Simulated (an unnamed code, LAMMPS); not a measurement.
# Which site? N in place of O in amorphous ZrO2 at 4.89 g/cm^3 (84 atoms), part 3 of 3

Aim: make N in place of O at several sites of amorphous ZrO2 at 4.89 g/cm^3 (84 atoms), relax each, and compare their energies.

unnamed code; Kohn-Sham DFT, PBE, PAW (set soft_2), plane waves.

The cell: 28 Zr and 56 O. The quench rate of 50 K/ps far exceeds what a furnace or splat quench reaches. The starting topology of bonds comes from the classical model. Sampling is at Γ alone, for a cell whose shortest periodic width is 11 Å.

So far. Step 3 (Relaxation): The relaxation converged after 13 steps, 1.90 eV below its start, with a largest force component of 0.036 eV/Å. Step 5 (N on a site of O, site O63): The relaxation converged after 20 steps, 0.407 eV below its start, with a largest force component of 0.038 eV/Å.

**6. N on a site of O, site O49**

The site has 4 bonded neighbours (Zr4) at 2.37 Å on average. 

input.yaml

```yaml
crystal:
  lattice:
    - [10.5436, 0.0, 0.0]
    - [0.0, 10.5436, 0.0]
    - [0.0, 0.0, 10.5436]
  atoms:
    [... atom lines 1 to 45 left out ...]
    - { symbol: O, position: [0.64222, 0.25797, 0.52235] }
    - { symbol: O, position: [0.1551, 0.23573, 0.3682] }
    - { symbol: O, position: [0.48141, 0.2203, 0.28267] }
    - { symbol: "N", position: [0.74924, 0.96856, 0.12907], spin: 0.6 }
    - { symbol: O, position: [0.37956, 0.62901, 0.80206] }
    - { symbol: O, position: [0.82212, 0.42577, 0.26918] }
    - { symbol: O, position: [0.81647, 0.78245, 0.82193] }
    [... atom lines 53 to 84 left out ...]
magnetization:
  spin_polarized: true
kpoints:
  mp_grid: { grid: [1, 1, 1] }
hamiltonian:
  xc: pbe
scf:
  occupations: { method: fermi_dirac, width: 0.025 }
  lower_state_search: "off"
output:
  forces: true
  eigenvalues: true
relax:
  f_tol: 0.05
  max_steps: 90
```

Command:

```sh
$ dft run input.yaml --threads 4 --pin off --max-ram 8192MiB --backend cpu --events-out ev --progress --plain --runs-dir out
```

Numbers of over 12 decimals in the logs are rounded to 6 here.

The log of the run:

```text
[...]
Crystal: 84 atoms, lattice volume = 1172.106 Å³
Basis set: ecut = 420 eV, 22983 PW (Γ), exchange–correlation on 144×144×144 points (8 copies of the dense FFT grid, shifted against one another)
Bands: 421, of which v1, the nominal top of the filled ones, is band 336 counted from 1 (335 counted from 0)
Symmetry: 1 space group operations
[...]
k-points: 1
[...]
Starting moments: Σ|m| = 3 μB on 5 of 84 sites
[...]
SCF iter   1: F=—  HF=-148883.319395 eV  |F-HF|=—  |Δ(HF+E_count)|=         —  Δρ=3.35e-2 (↑2.79e-2 ↓3.35e-2)  dr2=6.28e1  dr2_m=7.52e-1  M=0.035 μB ∫|m|=0.521 μB  β_m=0.30  ethr=3.10e-3  ⟨swp⟩=5.0  Hψ=3108  notcnv=0  defer=86
[...]
SCF iter   4: F=—  HF=-148872.499752 eV  |F-HF|=—  |Δ(HF+E_count)|=    1.17e0  Δρ=1.01e-2 (↑7.76e-3 ↓1.01e-2)  dr2=4.40e0  dr2_m=1.51e-1  M=0.999 μB ∫|m|=1.081 μB  β_m=0.30  ethr=1.57e-3  ⟨swp⟩=2.0  Hψ=1322  notcnv=0  defer=156
[...]
SCF iter   8: F=—  HF=-148872.191235 eV  |F-HF|=—  |Δ(HF+E_count)|=   5.41e-2  Δρ=1.78e-3 (↑1.78e-3 ↓1.56e-3)  dr2=2.03e-2  dr2_m=2.55e-2  M=1.000 μB ∫|m|=1.084 μB  β_m=0.30  ethr=1.02e-5  ⟨swp⟩=2.0  Hψ=1104  notcnv=0  defer=150
[...]
SCF iter  10: F=—  HF=-148872.238486 eV  |F-HF|=—  |Δ(HF+E_count)|=   2.96e-2  Δρ=3.65e-4 (↑3.65e-4 ↓2.64e-4)  dr2=4.44e-3  dr2_m=2.68e-4  M=1.000 μB ∫|m|=1.113 μB  β_m=0.62  ethr=1.95e-6  ⟨swp⟩=3.0  Hψ=1423  notcnv=0  defer=150
[...]
SCF iter  14: F=-148872.241333 eV  HF=-148872.241334 eV  |F-HF|=9.90e-7  |Δ(HF+E_count)|=   3.81e-5  Δρ=1.96e-5 (↑8.87e-6 ↓1.96e-5)  dr2=1.35e-5  dr2_m=9.68e-7  M=1.000 μB ∫|m|=1.118 μB  β_m=0.84  ethr=9.31e-9  ⟨swp⟩=11.5  Hψ=3742  notcnv=0
SCF iter  15: F=-148872.241336 eV  HF=-148872.241340 eV  |F-HF|=4.78e-6  |Δ(HF+E_count)|=   5.94e-6  Δρ=1.38e-5 (↑1.38e-5 ↓1.22e-5)  dr2=6.95e-6  dr2_m=7.14e-8  M=1.000 μB ∫|m|=1.117 μB  ethr=2.01e-9  ⟨swp⟩=3.0  Hψ=2539  notcnv=0
SCF 1 converged in 15 iterations: F = -148872.241336 eV  dr2 = 6.95e-6
[...]
relax step   1: F+E_penalty+E_count = -148872.24133560 eV  Δ(F+E_penalty+E_count) = +0.000e0 eV  max|allowed force component| = 1.170e0 eV/Å  Δτ_max = 0.0000 Å  (15 SCF iters, dr2 threshold 6.25e-5 eV, accepted)
[... from here on, the SCF cycles and remarks between the steps are left out ...]
relax step   2: F+E_penalty+E_count = -148872.42016808 eV  Δ(F+E_penalty+E_count) = -1.788e-1 eV  max|allowed force component| = 3.414e-1 eV/Å  Δτ_max = 0.1772 Å  (7 SCF iters, dr2 threshold 8.55e-5 eV, accepted)
relax step   3: F+E_penalty+E_count = -148872.50281661 eV  Δ(F+E_penalty+E_count) = -8.265e-2 eV  max|allowed force component| = 1.433e-1 eV/Å  Δτ_max = 0.0752 Å  (7 SCF iters, dr2 threshold 7.28e-6 eV, accepted)
relax step   4: F+E_penalty+E_count = -148872.51791019 eV  Δ(F+E_penalty+E_count) = -1.509e-2 eV  max|allowed force component| = 1.084e-1 eV/Å  Δτ_max = 0.0185 Å  (9 SCF iters, accepted)
relax step   5: F+E_penalty+E_count = -148872.43275931 eV  Δ(F+E_penalty+E_count) = +8.515e-2 eV  max|allowed force component| = 7.422e-1 eV/Å  Δτ_max = 0.1203 Å  (11 SCF iters, rejected (line search))
relax step   6: F+E_penalty+E_count = -148872.52844189 eV  Δ(F+E_penalty+E_count) = -1.053e-2 eV  max|allowed force component| = 2.174e-1 eV/Å  Δτ_max = 0.0601 Å  (10 SCF iters, accepted)
relax step   7: F+E_penalty+E_count = -148872.50511136 eV  Δ(F+E_penalty+E_count) = +2.333e-2 eV  max|allowed force component| = 2.791e-1 eV/Å  Δτ_max = 0.1000 Å  (7 SCF iters, dr2 threshold 2.71e-5 eV, rejected (line search))
relax step   8: F+E_penalty+E_count = -148872.53594135 eV  Δ(F+E_penalty+E_count) = -7.499e-3 eV  max|allowed force component| = 8.147e-2 eV/Å  Δτ_max = 0.0424 Å  (10 SCF iters, accepted)
relax step   9: F+E_penalty+E_count = -148872.53859468 eV  Δ(F+E_penalty+E_count) = -2.653e-3 eV  max|allowed force component| = 5.688e-2 eV/Å  Δτ_max = 0.0162 Å  (8 SCF iters, accepted)
relax step  10: F+E_penalty+E_count = -148872.53873258 eV  Δ(F+E_penalty+E_count) = -1.379e-4 eV  max|allowed force component| = 5.543e-2 eV/Å  Δτ_max = 0.0682 Å  (9 SCF iters, accepted)
relax step  11: F+E_penalty+E_count = -148872.54046968 eV  Δ(F+E_penalty+E_count) = -1.737e-3 eV  max|allowed force component| = 2.867e-2 eV/Å  Δτ_max = 0.0283 Å  (8 SCF iters, accepted)
SCF converged after 8 iterations
Magnetization: 1.0000 μB (336.0000 up, 335.0000 down)
Absolute magnetization: 1.1145 μB (∫|ρ↑−ρ↓|, with the PAW one-centre terms)
[...]
Per-site moments (μB) at R_I (Å): [(0.00298676, 0.863533), (-9.409293299496202e-5, 0.796090), (3.048687080632418e-5, 0.812104), (-0.00018298, 0.864261), (0.000151399, 0.840625), [...]
Free energy (F): -148872.540470 eV
[...]
Internal energy: -148872.540470 eV  (E = F + TS)
E sigma→0 (E₀):  -148872.540470 eV
Fermi energy:    8.735416 eV
[...]
Σ components = -148872.540470   (vs F -148872.540470, Δ=0.00e0)
--- Forces (eV/Å), atoms counted from 1 ---
  atom   1  Zr    -0.00725151    -0.01248950    -0.01759559
  atom   2  Zr     0.00519970     0.00930157     0.00389991
  atom   3  Zr     0.00369251    -0.02140696    -0.00167132
  atom   4  Zr     0.01462651     0.00319153    -0.00108621
[...]
atom  84  O      0.00295835     0.00092376    -0.00414998
  max |Σ_I F_I| component: 4.84e-5 eV/Å
--- Band table (eV) ---
[...]
--- Relaxed structure (11 steps of the walk, 9 accepted, 0 SCFs on fresh bases) ---
  F+E_penalty+E_count = -148872.54046968 eV   max|allowed force component| = 2.867e-2 eV/Å
  atoms:
    - { symbol: Zr, position: [0.670344, 0.272928, 0.323133] }
    - { symbol: Zr, position: [0.975542, 0.695275, 0.910422] }
    - { symbol: Zr, position: [0.036444, 0.075573, 0.392346] }
    - { symbol: Zr, position: [0.729366, 0.891769, 0.322322] }
[...]
- { symbol: O, position: [0.594198, 0.579473, 0.545223] }
```

Wall time 4.6 min (4 threads of AMD EPYC 7B13 (Zen 3), shared host); peak memory 2.8 GiB.

The relaxation converged after 11 steps, 0.299 eV below its start, with a largest force component of 0.029 eV/Å.

**7. N on a site of O, site O46**

The site has 3 bonded neighbours (Zr3) at 2.16 Å on average. 

Input and log are left out; they have the form of those shown for this kind of step.

Run time: 3.7 min. Hardware: 4 threads of AMD EPYC 7B13 (Zen 3), shared host; peak memory 2.8 GiB.

The relaxation converged after 9 steps, 0.123 eV below its start, with a largest force component of 0.044 eV/Å.

**8. N on a site of O, site O31**

The site has 3 bonded neighbours (Zr3) at 2.12 Å on average. 

Input and log are left out; they have the form of those shown for this kind of step.

It took 8.3 min on 4 threads of AMD EPYC 7B13 (Zen 3), shared host; peak memory 2.8 GiB.

The relaxation converged after 21 steps, 0.444 eV below its start, with a largest force component of 0.023 eV/Å.

**9. N on a site of O, site O37**

The site has 3 bonded neighbours (Zr3) at 2.13 Å on average. 

Input and log are left out; they have the form of those shown for this kind of step.

Run time: 6.2 min. Hardware: 4 threads of AMD EPYC 7B13 (Zen 3), shared host; peak memory 2.8 GiB.

The relaxation converged after 16 steps, 0.133 eV below its start, with a largest force component of 0.037 eV/Å.

**10. N on a site of O, site O45**

The site has 3 bonded neighbours (Zr3) at 2.10 Å on average. 

Input and log are left out; they have the form of those shown for this kind of step.

Wall time 2.4 min (4 threads of AMD EPYC 7B13 (Zen 3), shared host); peak memory 2.8 GiB.

The relaxation converged after 6 steps, 0.125 eV below its start, with a largest force component of 0.040 eV/Å.

Local excerpt of 11 atoms (numbers count through the whole input) about the N atom, after relaxation; x, y, z are measured from there.

```tsv
atom	x	y	z	distance (Å)	bonds	moment (μB)
N45	0.00	0.00	0.00	0.00	3	0.61
Zr2	-1.13	-0.04	1.81	2.13	6	0.00
Zr27	1.92	-0.21	-0.91	2.14	6	0.00
Zr21	-0.83	-1.59	-1.24	2.18	6	-0.01
O69	0.18	-0.16	-2.55	2.56	3	0.05
O36	-1.33	-2.14	0.76	2.64	4	0.02
O77	1.21	-2.19	-1.02	2.71	3	0.02
O64	0.45	-1.34	2.55	2.92	3	0.04
O37	2.39	1.70	-0.16	2.94	3	0.01
O52	-2.76	0.89	0.82	3.01	3	0.01
O35	-2.40	-0.56	-1.84	3.08	2	0.01
```

The column of bonds counts only the pairs O-Zr within 2.82 Å, Zr-N within 2.88 Å; other neighbours, such as metal atoms beside each other in a compound, aren't counted, and periodic images can show an atom twice.

The largest move is 0.09 Å, by O78.

**11. N on a site of O, site O68**

The site has 3 bonded neighbours (Zr3) at 2.17 Å on average. 

input.yaml, the sections that differ from step 6:

```yaml
crystal:
  lattice:
    - [10.5436, 0.0, 0.0]
    - [0.0, 10.5436, 0.0]
    - [0.0, 0.0, 10.5436]
  atoms:
    [... atom lines 1 to 64 left out ...]
    - { symbol: O, position: [0.90351, 0.20709, 0.29685] }
    - { symbol: O, position: [0.6854, 0.20023, 0.14603] }
    - { symbol: O, position: [0.92704, 0.91156, 0.36281] }
    - { symbol: "N", position: [0.79958, 0.70807, 0.27783], spin: 0.6 }
    - { symbol: O, position: [0.09727, 0.68422, 0.50277] }
    - { symbol: O, position: [0.6651, 0.54483, 0.77641] }
    - { symbol: O, position: [0.41911, 0.40925, 0.54972] }
    [... atom lines 72 to 84 left out ...]
# magnetization, kpoints, hamiltonian, scf, output, relax: as in step 6
```

The log of the run:

```text
[...]
Crystal: 84 atoms, lattice volume = 1172.106 Å³
Basis set: ecut = 420 eV, 22983 PW (Γ), exchange–correlation on 144×144×144 points (8 copies of the dense FFT grid, shifted against one another)
Bands: 421, of which v1, the nominal top of the filled ones, is band 336 counted from 1 (335 counted from 0)
Symmetry: 1 space group operations
[...]
k-points: 1
[...]
Starting moments: Σ|m| = 2.4 μB on 4 of 84 sites
[...]
SCF iter   1: F=—  HF=-148883.543828 eV  |F-HF|=—  |Δ(HF+E_count)|=         —  Δρ=3.35e-2 (↑2.81e-2 ↓3.35e-2)  dr2=6.21e1  dr2_m=5.13e-1  M=0.008 μB ∫|m|=0.409 μB  β_m=0.30  ethr=3.10e-3  ⟨swp⟩=5.0  Hψ=3087  notcnv=0  defer=89
[...]
SCF iter   3: F=—  HF=-148873.050742 eV  |F-HF|=—  |Δ(HF+E_count)|=    2.69e0  Δρ=1.64e-2 (↑1.25e-2 ↓1.64e-2)  dr2=1.00e1  dr2_m=2.34e-1  M=0.988 μB ∫|m|=1.057 μB  β_m=0.30  ethr=3.10e-3  ⟨swp⟩=2.0  Hψ=1324  notcnv=0  defer=156
[...]
SCF iter   8: F=—  HF=-148872.020398 eV  |F-HF|=—  |Δ(HF+E_count)|=   4.01e-2  Δρ=1.81e-3 (↑1.48e-3 ↓1.81e-3)  dr2=3.80e-2  dr2_m=2.43e-2  M=1.000 μB ∫|m|=1.068 μB  β_m=0.30  ethr=3.14e-5  ⟨swp⟩=3.0  Hψ=1189  notcnv=0  defer=156
[...]
SCF iter  14: F=-148872.071631 eV  HF=-148872.071651 eV  |F-HF|=2.02e-5  |Δ(HF+E_count)|=   5.80e-5  Δρ=3.18e-5 (↑3.18e-5 ↓3.02e-5)  dr2=4.41e-5  dr2_m=4.09e-7  M=1.000 μB ∫|m|=1.130 μB  ethr=9.31e-9  ⟨swp⟩=11.0  Hψ=3918  notcnv=0
SCF 1 converged in 14 iterations: F = -148872.071631 eV  dr2 = 4.41e-5
[...]
relax step   1: F+E_penalty+E_count = -148872.07163054 eV  Δ(F+E_penalty+E_count) = +0.000e0 eV  max|allowed force component| = 9.179e-1 eV/Å  Δτ_max = 0.0000 Å  (14 SCF iters, dr2 threshold 6.25e-5 eV, accepted)
[... from here on, the SCF cycles and remarks between the steps are left out ...]
relax step   2: F+E_penalty+E_count = -148872.16768378 eV  Δ(F+E_penalty+E_count) = -9.605e-2 eV  max|allowed force component| = 2.057e-1 eV/Å  Δτ_max = 0.0863 Å  (7 SCF iters, dr2 threshold 5.27e-5 eV, accepted)
relax step   3: F+E_penalty+E_count = -148872.18957683 eV  Δ(F+E_penalty+E_count) = -2.189e-2 eV  max|allowed force component| = 1.643e-1 eV/Å  Δτ_max = 0.0194 Å  (6 SCF iters, dr2 threshold 2.64e-6 eV, accepted)
relax step   4: F+E_penalty+E_count = -148872.19658905 eV  Δ(F+E_penalty+E_count) = -7.012e-3 eV  max|allowed force component| = 7.238e-2 eV/Å  Δτ_max = 0.0124 Å  (9 SCF iters, accepted)
relax step   5: F+E_penalty+E_count = -148872.20054713 eV  Δ(F+E_penalty+E_count) = -3.958e-3 eV  max|allowed force component| = 2.086e-1 eV/Å  Δτ_max = 0.0696 Å  (10 SCF iters, accepted)
relax step   6: F+E_penalty+E_count = -148872.20965666 eV  Δ(F+E_penalty+E_count) = -9.110e-3 eV  max|allowed force component| = 6.585e-2 eV/Å  Δτ_max = 0.0299 Å  (6 SCF iters, dr2 threshold 8.45e-6 eV, accepted)
relax step   7: F+E_penalty+E_count = -148872.18123198 eV  Δ(F+E_penalty+E_count) = +2.842e-2 eV  max|allowed force component| = 2.482e-1 eV/Å  Δτ_max = 0.1240 Å  (10 SCF iters, rejected (line search))
relax step   8: F+E_penalty+E_count = -148872.21715335 eV  Δ(F+E_penalty+E_count) = -7.497e-3 eV  max|allowed force component| = 4.629e-2 eV/Å  Δτ_max = 0.0493 Å  (10 SCF iters, accepted)
relax step   9: F+E_penalty+E_count = -148872.22198599 eV  Δ(F+E_penalty+E_count) = -4.833e-3 eV  max|allowed force component| = 7.156e-2 eV/Å  Δτ_max = 0.0548 Å  (10 SCF iters, accepted)
relax step  10: F+E_penalty+E_count = -148872.22485998 eV  Δ(F+E_penalty+E_count) = -2.874e-3 eV  max|allowed force component| = 6.128e-2 eV/Å  Δτ_max = 0.0266 Å  (7 SCF iters, dr2 threshold 2.53e-6 eV, accepted)
relax step  11: F+E_penalty+E_count = -148872.22714963 eV  Δ(F+E_penalty+E_count) = -2.290e-3 eV  max|allowed force component| = 4.410e-2 eV/Å  Δτ_max = 0.0182 Å  (7 SCF iters, dr2 threshold 2.75e-6 eV, accepted)
relax step  12: F+E_penalty+E_count = -148872.22714973 eV  Δ(F+E_penalty+E_count) = -9.450e-8 eV  max|allowed force component| = 4.408e-2 eV/Å  Δτ_max = 0.0000 Å  (4 SCF iters, accepted)
SCF converged after 4 iterations
Magnetization: 1.0000 μB (336.0000 up, 335.0000 down)
Absolute magnetization: 1.1298 μB (∫|ρ↑−ρ↓|, with the PAW one-centre terms)
[...]
Per-site moments (μB) at R_I (Å): [(-0.000597015, 0.845865), (-4.038426041717105e-5, 0.795545), (-0.000156133, 0.811346), (-0.0037529, 0.863246), (-0.00017997, [...]
Free energy (F): -148872.227150 eV
[...]
Internal energy: -148872.227150 eV  (E = F + TS)
E sigma→0 (E₀):  -148872.227150 eV
Entropy (-TS):   -0.000000 eV (-0.000 meV/atom)
Fermi energy:    8.372439 eV
[...]
Σ components = -148872.227150   (vs F -148872.227150, Δ=0.00e0)
--- Forces (eV/Å), atoms counted from 1 ---
  atom   1  Zr     0.00631380     0.02007692     0.00209583
  atom   2  Zr    -0.00897769    -0.00689410     0.01171173
  atom   3  Zr     0.00194984     0.00889793    -0.00338219
  atom   4  Zr     0.01322020    -0.02261733    -0.01346742
[...]
atom  84  O      0.00637458     0.00116958    -0.00125778
  max |Σ_I F_I| component: 3.79e-5 eV/Å
--- Band table (eV) ---
[...]
--- Relaxed structure (12 steps of the walk, 11 accepted, 0 SCFs on fresh bases) ---
  F+E_penalty+E_count = -148872.22714973 eV   max|allowed force component| = 4.408e-2 eV/Å
  atoms:
    - { symbol: Zr, position: [0.668896, 0.274066, 0.324018] }
    - { symbol: Zr, position: [0.976401, 0.693504, 0.910477] }
    - { symbol: Zr, position: [0.037458, 0.077325, 0.394136] }
    - { symbol: Zr, position: [0.731908, 0.896252, 0.316489] }
[...]
- { symbol: O, position: [0.594828, 0.579441, 0.541547] }
```

Wall time 4.7 min (4 threads); peak memory 2.8 GiB; 18 min of CPU time.

The relaxation converged after 12 steps, 0.156 eV below its start, with a largest force component of 0.044 eV/Å.

Local excerpt of 11 atoms (numbers count through the whole input) about the N atom, after relaxation; x, y, z are measured from there.

```tsv
atom	x	y	z	distance (Å)	bonds	moment (μB)
N68	0.00	0.00	0.00	0.00	3	0.61
Zr7	-0.87	-1.63	-1.10	2.15	5	0.00
Zr4	-0.73	2.02	0.39	2.18	6	0.00
Zr24	2.18	0.29	0.77	2.33	6	0.00
O67	1.36	2.21	0.91	2.75	3	0.01
O51	0.18	-2.98	-0.12	2.99	3	0.01
O73	0.36	-1.22	-2.74	3.01	3	0.02
O35	0.57	-0.59	2.94	3.05	3	0.02
O81	2.76	-1.40	-0.32	3.11	3	0.00
O49	-0.42	2.72	-1.55	3.16	4	0.06
O80	-1.30	1.66	2.45	3.23	3	0.01
```

The column of bonds counts only the pairs O-Zr within 2.93 Å, Zr-N within 2.88 Å; other neighbours, such as metal atoms beside each other in a compound, aren't counted, and periodic images can show an atom twice.

The largest move is 0.17 Å, by Zr5.

**12. N on a site of O, site O79**

The site has 3 bonded neighbours (Zr3) at 2.11 Å on average. 

Input and log are left out; they have the form of those shown for this kind of step.

Run time: 4.5 min. Hardware: 4 threads of AMD EPYC 7B13 (Zen 3), shared host; peak memory 2.8 GiB; 17 min of CPU time.

The relaxation converged after 11 steps, 0.187 eV below its start, with a largest force component of 0.020 eV/Å.

A closer look about the N atom, after relaxation: 11 atoms, nearest first, numbered in the order of the input, with positions taken from that point.

```tsv
atom	x	y	z	distance (Å)	bonds	moment (μB)
N79	0.00	0.00	0.00	0.00	3	0.58
Zr11	1.62	-0.20	-1.37	2.13	6	0.00
Zr5	-1.89	0.40	-0.96	2.16	6	0.00
Zr7	1.05	1.08	1.60	2.20	5	0.00
O63	-1.08	2.24	-0.38	2.51	2	0.09
O73	2.23	1.43	-0.09	2.65	3	0.03
O41	-1.29	-1.10	-2.33	2.88	3	0.00
O72	-0.44	0.19	2.87	2.91	3	0.00
O66	0.60	-2.65	1.21	2.97	3	0.03
O70	0.57	0.96	-2.79	3.00	3	0.02
O53	-2.93	0.24	0.82	3.06	3	0.00
```

The column of bonds counts only the pairs O-Zr within 2.93 Å, Zr-N within 2.88 Å; other neighbours, such as metal atoms beside each other in a compound, aren't counted, and periodic images can show an atom twice.

The largest move is 0.26 Å, by Zr5.

**13. N on a site of O, site O29**

The site has 3 bonded neighbours (Zr3) at 2.18 Å on average. 

Input and log are left out; they have the form of those shown for this kind of step.

The job ended after 2.4 min (4 threads of AMD EPYC 7B13 (Zen 3), shared host; peak memory 2.8 GiB).

The relaxation converged after 6 steps, 0.150 eV below its start, with a largest force component of 0.038 eV/Å.

**14. The sites compared**

All these cells hold the same atoms, so their energies can be compared with no chemical potential.

```tsv
site	neighbours	mean distance (Å)	atoms within 6 Å	energy over the best site (eV)	before relaxation (eV)	gain on relaxing (eV)	moment (μB)
O49	Zr4	2.37	65	0.00	0.03	0.30	1.0
O31	Zr3	2.12	65	0.07	0.25	0.44	1.0
O29	Zr3	2.18	68	0.11	0.00	0.15	1.0
O63	Zr2	2.01	69	0.14	0.28	0.41	1.0
O46	Zr3	2.16	67	0.23	0.09	0.12	1.0
O37	Zr3	2.13	67	0.26	0.13	0.13	1.0
O79	Zr3	2.11	70	0.29	0.22	0.19	1.0
O68	Zr3	2.17	67	0.31	0.20	0.16	1.0
O45	Zr3	2.10	67	0.34	0.20	0.13	1.0
```

Neighbours are those of the relaxed host within 2.93 Å (O-Zr); other pairs aren't counted.

**15. Findings**

The cheapest site is O49 (4 neighbours, Zr4); the dearest, O45 (3 neighbours, Zr3), costs 0.34 eV more. By coordination the energies over the best site are 0.14 eV with 2 neighbours, 0.07 to 0.34 eV with 3 neighbours and 0.00 eV with 4 neighbours. Relaxation changes the order: the best site before relaxing was O29.

Caveats: Defects are neutral and interact with their images. The reference ran with fermi-dirac smearing of 0.025 eV, but 9 of the 9 defect cells with fermi-dirac smearing of 0.025 eV, spin polarised. In a disordered cell the relaxation can also rearrange atoms far from the site. In the spin-polarised runs the search for a state of lower energy was switched off. Only 9 of the 56 O sites were tried; unless symmetry makes the others alike to these, a cheaper one may exist. A local or semilocal functional tends to spread out the unpaired spin of such defects. The pressure of -3.3 GPa means that a free cell would contract at this level.

The DFT runs together took 47 min of wall time.

[Logs are printed without paths, hosts, clocks, repeated set-up lines and the standing remarks that a program may print on its own settings, such as how far it seeks lower states.]

[Hosts, paths, dates, database ids (printed as entryN), source tags and the programs' standing remarks are cut or masked in the printed files.]
